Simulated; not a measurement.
**The stack of 1T-HfO2 under 2H-MoS2, upper layer turned by 180° between two gates**

The cell holds 6 atoms: 2 O, 1 Hf, 2 S and 1 Mo. Its edges and angles: a = 3.167 Å, b = 3.167 Å, c = 46.421 Å, α = 90.0°, β = 90.0°, γ = 120.0°. Regions: layer 1: 1T-HfO2, 3 atoms (2 O and 1 Hf); layer 2: 2H-MoS2, 3 atoms (2 S and 1 Mo). Vacuum lies along c.

```xyz
6
Lattice="3.1673 0.0000 0.0000 -1.5837 2.7430 0.0000 0.0000 0.0000 46.4208" Properties=species:S:1:pos:R:3
O     1.5837    0.9143   19.3500
Hf    0.0000    0.0000   20.3192
O     0.0000    1.8286   21.2828
S     0.0000    0.0000   23.9988
Mo    0.0000    1.8286   25.5343
S     0.0000    0.0000   27.0708
```

* method: plane-wave DFT, LDA, built-in PAW (and 1 further level or step)
* program: unnamed code
* settings of one run: cutoff 420 eV, 30×30×1 k-mesh, Fermi-Dirac occupations, smearing width 0.02585 eV, 2 layers, stack of 1T-HfO2 under 2H-MoS2, upper layer turned by 180°, gates two, opposite, displacement field 0, PAW set soft 2, distance from the layer to a gate 5 Å
* cost: 9 runs, 3.9 min in all on 4 threads of AMD EPYC 9R45 (Zen 5), shared host (the runs of this entry)
* notes: The program’s warnings: xc potential rough in thin density. Spin-orbit coupling is left out, which matters for the bands of elements this heavy.
* gap with uncharged gates: 1.49 eV
* electrostatic distance between the gates: 9.68 Å
* geometric distance between the gates: 17.7 Å
* gap at 5.43 V/nm: 1.50 eV

The gap goes from 1.49 to 1.50 eV at 5.4 V/nm. The layers screen the field: the voltage is that of a vacuum gap 8.0 Å narrower than the real distance.

[Logs are printed without paths, hosts, clocks, repeated set-up lines and the standing remarks that a program may print on its own settings, such as how far it seeks lower states.]

[Hosts, paths, dates, database ids (printed as entryN), source tags and the programs' standing remarks are cut or masked in the printed files.]

[Maps of the electrostatic potential energy from the program leave out the sawtooth potential of an applied field or a dipole correction, so their vacuum need not be flat; planar profiles and work functions include it.]
